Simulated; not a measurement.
# Quasiparticle gap of SnTe (puckered layers in the stacking of the orthorhombic crystal), part 2 of 3

Aim: the quasiparticle gap of SnTe (puckered layers in the stacking of the orthorhombic crystal), starting from PBE.

PBE, then G0W0 on it, plane waves, PAW. Known limits of the many-body steps: finite bands, screening cutoff and k mesh; no spin-orbit coupling in G0W0; screening cutoff under 40 eV in some runs.

So far. Step 2 (Relaxing the structure): The program's warnings for this run: band table not solved further; dispersion switch in reach; relaxed geometry near dispersion switch.

## (3) The PBE band structure

Levels along a band path and on the mesh show where this functional puts the band edges.

This step: DFT, PBE, plane waves, PAW; PAW set soft_1.

The cell differs from the one that the last finished run ended in (c 45.500 → 41.600 Å).

input.yaml

```yaml
crystal:
  lattice:
    - [4.6996032096, 0.0, 0.0]
    - [0.0, 4.544719793, 0.0]
    - [0.0, 0.0, 41.6]
  atoms:
    - { symbol: Sn, position: [0.0794067284, 0.25, 0.3905027063] }
    - { symbol: Sn, position: [0.5813456068, 0.75, 0.4603945484] }
    - { symbol: Te, position: [0.5175061868, 0.75, 0.3897058826] }
    - { symbol: Te, position: [0.0158126123, 0.25, 0.4604911314] }
    - { symbol: Sn, position: [0.9205932716, 0.75, 0.6094972937] }
    - { symbol: Sn, position: [0.4186543932, 0.25, 0.5396054516] }
    - { symbol: Te, position: [0.4824938132, 0.25, 0.6102941174] }
    - { symbol: Te, position: [0.9841873877, 0.75, 0.5395088686] }
  periodic: [true, true, false]
kpoints:
  mp_grid: { grid: [4, 4, 1] }
  band_path:
    path: [[0, 0, 0], [0.5, 0, 0], [0.5, 0.5, 0], [0, 0.5, 0], [0, 0, 0]]
    npoints: 10
hamiltonian:
  xc: pbe
  pseudopotentials: { kind: paw, paw: { folder: soft_1 } }
scf:
  occupations: { method: fermi_dirac, width: 0.02 }
  n_extra_bands: 6
output:
  eigenvalues: true
  forces: true
  stress: true
  write_density: true
  write_potential: true
  elf: true
  volumetric_format: npy
```

Run with:

```bash
dft run input.yaml --threads 3 --pin off --max-ram 92160MiB --backend cuda --events-out ev --progress --plain --runs-dir out --devices 1 --max-vram 13GiB
```

Numbers of over 12 decimals in the logs are rounded to 6 here.

The log of the run:

```text
[...]
GPUs: using 1 of 1 available (devices: 1).
[...]
GPU FFT provider: cuFFT
GPU libraries: cuBLAS 13.8.2, cuFFT 12.4.0, cuSOLVER 12.3.4
Crystal: 8 atoms, lattice volume = 888.509 Å³
Basis set: ecut = 420 eV, 17335 PW (Γ), exchange–correlation on 64×64×576 points (8 copies of the dense FFT grid, shifted against one another)
Bands: 66, of which v1, the nominal top of the filled ones, is band 60 counted from 1 (59 counted from 0)
Symmetry: 4 space group operations
[...]
k-points: 9 of 16
[...]
GPU buffer pool allocated for 294912 grid points (all kernels)
[...]
SCF iter  10: F=-52019.328265 eV  HF=-52019.328265 eV  |F-HF|=3.11e-8  |Δ(HF+E_count)|=   4.82e-8  Δρ=1.89e-6  dr2=4.46e-8  ethr=8.33e-11  ⟨swp⟩=25.4  Hψ=6809  notcnv=0
SCF 1 converged in 10 iterations: F = -52019.328265 eV  dr2 = 4.46e-8
[...]
NSCF: frozen V_eff on 41 k-points
SCF converged after 10 iterations
Free energy (F): -52019.328265 eV
[...]
Internal energy: -52019.328265 eV  (E = F + TS)
E sigma→0 (E₀):  -52019.328265 eV
Fermi energy:    -3.964373 eV
[...]
--- Forces (eV/Å), atoms counted from 1 ---
  atom   1  Sn     0.01060343    -0.00000000     0.01867937
  atom   2  Sn    -0.00466413    -0.00000000    -0.05183821
  atom   3  Te    -0.00976436     0.00000000     0.00661053
  atom   4  Te     0.02523557     0.00000000    -0.05562517
  atom   5  Sn    -0.01060343     0.00000000    -0.01867937
  atom   6  Sn     0.00466413     0.00000000     0.05183821
  atom   7  Te     0.00976436    -0.00000000    -0.00661053
  atom   8  Te    -0.02523557    -0.00000000     0.05562517
  max |Σ_I F_I| component: 1.39e-17 eV/Å
--- 2D stress c σ (N/m, compression-positive) ---
       -0.280782      -0.000000       0.000000
       -0.000000       0.070350       0.000000
        0.000000       0.000000       0.000000
  P = ½ c Tr σ = -0.1052 N/m
--- Band table (eV; the first three rows and the last of 9) ---
  k-point 0: bands = [... 56 lower, -5.8956, -5.8002, -5.0858, -4.8023, -3.3145, -2.0369, -1.7519 (-1.7519°), -1.6746 (-1.6746°), ... 2 higher]
  k-point 1: bands = [... 56 lower, -5.4136, -5.2827, -4.9867, -4.9654, -3.2044, -2.7519, -2.4783, -2.2598, ... 2 higher]
  k-point 2: bands = [... 56 lower, -5.1072, -5.1072, -4.8256, -4.8256, -3.2755, -3.2755, -3.0522, -3.0522, ... 2 higher]
  k-point 8: bands = [... 56 lower, -6.0299, -6.0299, -5.7948, -5.7948, -1.8391, -1.8391, -1.7036, -1.7036, ... 2 higher]
  ° read free of the cell's end (the report's vacuum.weakly_bound_levels)
```

Elapsed: 15 s, on 1 × NVIDIA H100 80GB HBM3 (shared by 6 runs) with 3 threads of AMD EPYC 7R13 (Zen 3), shared host; peak memory 1.4 GiB; 12 s of CPU time.

The column dr2 measures how far the density is from self-consistency, as an energy; F and HF (Harris–Foulkes) agree once it is small.

This step gave:

```
filled bands                    : 60
gap                             : 0.6995 eV
valence top at                  : k = (0.400, 0.000, 0.000)
conduction bottom at            : k = (0.400, 0.000, 0.000)
least direct gap                : 0.6995 eV
cell height                     : 41.6 Å
thickness between outer atoms   : 9.176 Å
ionisation potential (top face) : 4.211 eV
electron affinity (top face)    : 3.512 eV
```

Over mesh and path the gap is 0.699 eV, direct, at k = (0.400, 0.000, 0.000). On the 4×4×1 mesh alone the same run gives 1.252 eV, so that mesh misses an edge of PBE: 1.252 − 0.699 = +0.553 eV.

The electronic bands at the labelled points (eV, zero at the top of the highest nominally filled band):

```
  point  band 57  band 58  band 59  band 60  band 61  band 62  band 63  band 64
      Γ    -1.68    -1.59    -0.87    -0.59     0.90     2.17     2.46     2.54
halfway    -1.21    -1.11    -0.74    -0.54     0.88     1.56     1.76     1.81
      X    -0.73    -0.56    -0.39    -0.37     0.92     1.01     1.04     1.25
halfway    -1.91    -1.52    -1.41    -1.14     1.70     2.07     2.53     2.71
      S    -1.82    -1.82    -1.58    -1.58     2.37     2.37     2.51     2.51
halfway    -1.74    -1.74    -1.37    -1.37     1.89     1.89     2.68     2.68
      Y    -0.90    -0.90    -0.61    -0.61     0.94     0.94     1.16     1.16
halfway    -1.20    -1.07    -0.78    -0.75     1.01     1.46     1.73     1.95
      Γ    -1.68    -1.59    -0.87    -0.59     0.90     2.17     2.46     2.54
```

Valence density in the ca plane at fractional y = 0.250, with atoms of Sn and Te within 0.2 Å of it. It is the smooth field of the valence electrons, not physical close to the nuclei.

Ten steps, logarithmic in the rise over the least value, from '0' (0 e/Å³) to '9' (16 e/Å³), each cell a mean:
```
00000000000000000001356532225787421000000000
00000000000000000001122211123454210000000000
00000000000000000000011100011222110000000000
00000000000000000000000000001111000001111101
00000000000000000000000000000000000012343211
00000000000000000000000000000000000124676422
00000000000000000000000000000000000125898522
00000000000000000000111110000111000125787521
00000000000000000001233311111222110013554211
00000000000000000012467632123444211011222100
00000000000000000012589852224787421000111000
00000000000000000012588742236998521000000000
```
Columns run along c (16.0 Å, from fractional 0.20 to 0.58 of the cell), rows up along a (4.7 Å). Atoms in or near the plane, at fractional coordinates: Sn at (0.39, 0.08), Te at (0.46, 0.02), Sn at (0.54, 0.42).

ELF in the ca plane at fractional y = 0.250, with atoms of Sn and Te within 0.2 Å of it. It is the smooth field of the valence electrons, not physical close to the nuclei.

Ten even steps from '0' (0.00) to '9' (0.71), each cell a mean:
```
00000000000000025998532345884112697200000000
00000000000000002578765444686556885100000000
00000000000000000124554322368888862012332112
00000000000000000000111100135676420146654334
00000000000000000000000000001222101476544447
00000000000000000000011100000000002674102348
00000000000000000001122210001111102663000248
00000000000000000013333321135676422554000347
00000000000000001355544333478899952244323335
00000000000000013686421234797667994124443322
00000000000000026996300034885213797212232211
00000000000000037996300035884001598200111100
```
Columns run along c (16.0 Å, from fractional 0.20 to 0.58 of the cell), rows up along a (4.7 Å). Atoms in or near the plane, at fractional coordinates: Sn at (0.39, 0.08), Te at (0.46, 0.02), Sn at (0.54, 0.42).

## (4) G0W0 on the 4×4×1 mesh

G0W0 replaces the xc potential by a self-energy built once from the orbitals of the start. Levels are corrected in the window of bands that the input names, at points of the mesh.

This step: G0W0 on PBE, plane waves, PAW; PAW set soft_1.

input.yaml, the sections that differ from step 3:

```yaml
kpoints:
  mp_grid: { grid: [4, 4, 1] }
scf:
  occupations: { method: fixed }
  convergence: { dr2_threshold: 1.0e-10 }
gw:
  n_empty_bands: 1181
  ecut_chi: 70.0
  qp_bands: [v2, c2]
  qp_kpoints: band_edges
  screening: { model: contour_deformation }
# crystal, hamiltonian: as in step 3
# output: removed
```

The log of the run:

```text
GPUs: using 1 of 1 available (devices: 1).
[...]
GPU FFT provider: cuFFT
GPU libraries: cuBLAS 13.8.2, cuFFT 12.4.0, cuSOLVER 12.3.4
Crystal: 8 atoms, lattice volume = 888.509 Å³
Basis set: ecut = 420 eV, 17335 PW (Γ)
Bands: 72, of which v1, the nominal top of the filled ones, is band 60 counted from 1 (59 counted from 0)
Symmetry: 4 space group operations
[...]
k-points: 9 of 16
[...]
GPU buffer pool allocated for 294912 grid points (all kernels)
[...]
SCF iter  13: F=-52019.328292 eV  HF=-52019.328292 eV  |F-HF|=1.96e-10  |Δ(HF+E_count)|=  2.91e-11  Δρ=3.87e-8  dr2=9.64e-11  ethr=1.00e-12  ⟨swp⟩=23.6  Hψ=4171  notcnv=0
SCF 1 converged in 13 iterations: F = -52019.328292 eV  dr2 = 9.64e-11
[...]
the band table was solved once the SCF had ended and its energy, with any forces and stress, was formed, with the checks that follow a solve (3572 applications of the Hamiltonian). They found nothing against the state; the energy, forces and stress were not computed again (output.eigenvalues in the input reference)
[...]
WARN: eigensolver did not converge (k=8): 2 band(s) unlocked after 6 eigensolves, warm-restarted (20 sweeps on the last) at ethr=1.92e-11 eV (storage-precision floor; scheduled 1.00e-12 eV) (lowest unlocked band 1244, counted from 0; max residual 6.01e-5 eV among the unlocked bands, 6.01e-5 eV over every band; other slots of this pass that fall short are told together in one closing line; warning suppressed until the next SCF loop or pass starts)
G₀W₀ screening: q 1/9
[... further progress lines ...]
SCF converged after 13 iterations
Free energy (F): -52019.328292 eV
[...]
Internal energy: -52019.328292 eV  (E = F + TS)
E sigma→0 (E₀):  -52019.328292 eV
Fermi energy:    -4.582825 eV
[...]
--- Band table (eV; the first three rows and the last of 9) ---
  k-point 0: bands = [... 56 lower, -5.8955, -5.8000, -5.0857, -4.8021, -3.3143, -2.0365, -1.7517 (-1.7517°), -1.6744 (-1.6744°), ... 8 higher]
  k-point 1: bands = [... 56 lower, -5.4134, -5.2825, -4.9866, -4.9652, -3.2042, -2.7518, -2.4781, -2.2597, ... 8 higher]
  k-point 2: bands = [... 56 lower, -5.1070, -5.1070, -4.8254, -4.8254, -3.2754, -3.2754, -3.0520, -3.0520, ... 8 higher]
  k-point 8: bands = [... 56 lower, -6.0298, -6.0298, -5.7947, -5.7947, -1.8389, -1.8389, -1.7034, -1.7034, ... 8 higher]
  ° read free of the cell's end (the report's vacuum.weakly_bound_levels)
--- G₀W₀: contour deformation, 7 samples at zero and on the imaginary axis and 1 off it, 16 q-points, 1181 empty bands' worth ---
  eigenvalues of the whole cell's RPA ε∞ on this k-mesh (on a slab, of 1 + 4πα/V) = 1.2731, 7.4167, 7.5072; static W/v taken at q = 0 is 0.291187
  band pass: the eigensolver left bands unlocked in 1 slot; of largest residual, k=8: 1 band unlocked, the lowest band 1245 (counted from 1), max residual 4.03e-5 eV over all its bands; `*` marks the rows of those k-points, and any row can be off: every row's sums read bands of every k-point
  bands read: the sum over 1241 bands ends inside a degenerate multiplet in 3 slots, whose members it reads at an even weight; the widest, k=2: bands 1241 to 1242 (counted from 1) at 1/2 each
  gw.qp_kpoints: band_edges: 6 of 9 stored k-points solved, in 1 pass; an edge of the gap read off the rows below is read off those points alone
    valence top: of the k-points left out ik 7 came nearest to being solved in a further pass, in band 60 (counted from 1, as in the quasiparticle table): it holds the edge there only if its correction is more favourable than any solved in that band by at least 0.773 eV; those differ by 0.101 eV
    conduction bottom: of the k-points left out ik 7 came nearest to being solved in a further pass, in band 61 (counted from 1, as in the quasiparticle table): it holds the edge there only if its correction is more favourable than any solved in that band by at least 0.809 eV; those differ by 0.078 eV
    ik  band        ε_KS         Σx   Σc(E_QP)       V_xc       Z   E_QP_lin       E_QP  E_QP is
     0    59     -5.0857   -14.6779     1.1876   -13.1845  0.7086    -5.3953    -5.3915  root
     0    60     -4.8021   -15.1467     1.1649   -13.6830  0.7127    -5.1042    -5.1009  root
     0    61     -3.3143    -7.3146    -3.0866   -10.4167  0.7303    -3.2989    -3.2989  root
     0    62     -2.0365    -6.3422    -3.4274    -9.8415  0.7259    -1.9656    -1.9646  root
     1    59     -4.9866   -14.7550     1.0018   -13.4762  0.7101    -5.2665    -5.2636  root
     1    60     -4.9652   -14.5933     0.8128   -13.5051  0.7163    -5.2433    -5.2407  root
     1    61     -3.2042    -7.1871    -3.1710   -10.3959  0.7308    -3.1664    -3.1664  root
     1    62     -2.7518    -8.1725    -3.2983   -11.5936  0.7274    -2.6286    -2.6291  root
     2    59     -4.8254   -13.7062     0.5262   -12.9064  0.7151    -5.1018    -5.0991  root
     2    60     -4.8254   -13.7062     0.5262   -12.9064  0.7151    -5.1018    -5.0991  root
     2    61     -3.2754    -8.6849    -2.9807   -11.7448  0.7291    -3.1960    -3.1962  root
     2    62     -3.2754    -8.6849    -2.9807   -11.7448  0.7291    -3.1960    -3.1962  root
     3    59     -4.9473   -14.6482     0.8101   -13.5785  0.7142    -5.2094    -5.2070  root
     3    60     -4.7493   -14.6138     0.7277   -13.6446  0.7156    -4.9928    -4.9908  root
     3    61     -3.3308    -7.0926    -3.1345   -10.2559  0.7328    -3.3019    -3.3019  root
     3    62     -2.6488    -8.4404    -3.2910   -11.8546  0.7246    -2.5251    -2.5256  root
     4    59     -4.7716   -14.5286     0.8186   -13.4227  0.7134    -5.0619    -5.0589  root
     4    60     -4.6652   -14.8405     0.8076   -13.7613  0.7160    -4.9393    -4.9367  root
     4    61     -3.2860    -7.8422    -3.1980   -11.1340  0.7313    -3.1919    -3.1922  root
     4    62     -3.0372    -8.1277    -3.2547   -11.5063  0.7256    -2.9127    -2.9133  root
     6    59     -4.5995   -13.5647     0.2483   -13.1123  0.7190    -4.8050    -4.8036  root
     6    60     -4.5828   -13.2176     0.1138   -12.9057  0.7261    -4.7821    -4.7809  root
     6    61     -3.2927    -9.4407    -2.6416   -12.1098  0.7275    -3.2651    -3.2651  root
     6    62     -3.1970    -8.3090    -3.0935   -11.4985  0.7280    -3.1008    -3.1011  root
```

Run time: 98 s. Hardware: 1 × NVIDIA H100 80GB HBM3 (shared by 6 runs) with 3 threads; peak memory 6.8 GiB; 2.7 min of CPU time.

This step gave:

```
bands summed                                    : 1241
plane waves in the screening matrix             : 1177
q-points in the mesh                            : 16
G0W0 gap over the corrected points              : 1.479 eV
k of the valence top                            : -0.5, 0, 0
k of the conduction bottom                      : 0.25, 0, 0
starting gap on the mesh                        : 1.252 eV
Z at the valence top                            : 0.7261
Z at the conduction bottom                      : 0.7328
least direct G0W0 gap over the corrected points : 1.516 eV
```

Over 6 of 9 irreducible mesh points the G0W0 gap is 1.479 eV, from k = (-0.500, 0.000, 0.000) to k = (0.250, 0.000, 0.000). The PBE gap of this run on the mesh is 1.252 eV. The two states that bound the G0W0 gap lie that far apart at the start, so the correction of the gap is 1.479 − 1.252 = +0.227 eV. The program's warnings for this run: eigensolver not converged.

Labels follow the order of the start: v1 is the top filled band, c1 the lowest empty one; levels that stay degenerate share a row, the window can cut a multiplet, doubted levels are not marked in this list, bands outside the window were not corrected, and the list may be a part of the corrected levels. Levels before and after the correction, in eV, zero at the valence-band top of each column:

```
           conduction bottom  valence top
Kohn-Sham               1.25         0.00
     G0W0               1.48         0.00
```

```
                   level  occupation  energy (eV)
Kohn-Sham  (0.25 0 0) v2           2       -0.364
Kohn-Sham  (0.25 0 0) v1           2       -0.166
Kohn-Sham  (0.25 0 0) c1           0        1.252
Kohn-Sham  (0.25 0 0) c2           0        1.934
Kohn-Sham  (-0.5 0 0) v2           2       -0.017
Kohn-Sham  (-0.5 0 0) v1           2        0.000
Kohn-Sham  (-0.5 0 0) c1           0        1.290
Kohn-Sham  (-0.5 0 0) c2           0        1.386
     G0W0  (0.25 0 0) v2           2       -0.426
     G0W0  (0.25 0 0) v1           2       -0.210
     G0W0  (0.25 0 0) c1           0        1.479
     G0W0  (0.25 0 0) c2           0        2.255
     G0W0  (-0.5 0 0) v2           2       -0.023
     G0W0  (-0.5 0 0) v1           2        0.000
     G0W0  (-0.5 0 0) c1           0        1.516
     G0W0  (-0.5 0 0) c2           0        1.680
```

The parts of the quasiparticle energy for the two states that bound the G0W0 gap, in eV on the run's own scale (QP = start + Σx + Σc − Vxc, with Σc at the quasiparticle energy):

```
             edge                       k  band   start       Σx      Σc      Vxc      Z      QP
      valence top  (-0.500, 0.000, 0.000)    60  −4.583  −13.218   0.114  −12.906  0.726  −4.781
conduction bottom   (0.250, 0.000, 0.000)    61  −3.331   −7.093  −3.135  −10.256  0.733  −3.302
```

[end of part 2 of 3]

[Paths, hosts, dates, memory and timing lines, banners, echoed tables and standing remarks are left out of the program output.]

[Logs are printed without paths, hosts, clocks, repeated set-up lines and the standing remarks that a program may print on its own settings, such as how far it seeks lower states.]

[Runs of the session that timed out or met a known fault of the program may be left out.]

[Cells called generated may have been cut or substituted from an entry of the Crystallography Open Database or the Materials Project.]

[Hosts, paths, dates, database ids (printed as entryN), source tags and the programs' standing remarks are cut or masked in the printed files.]
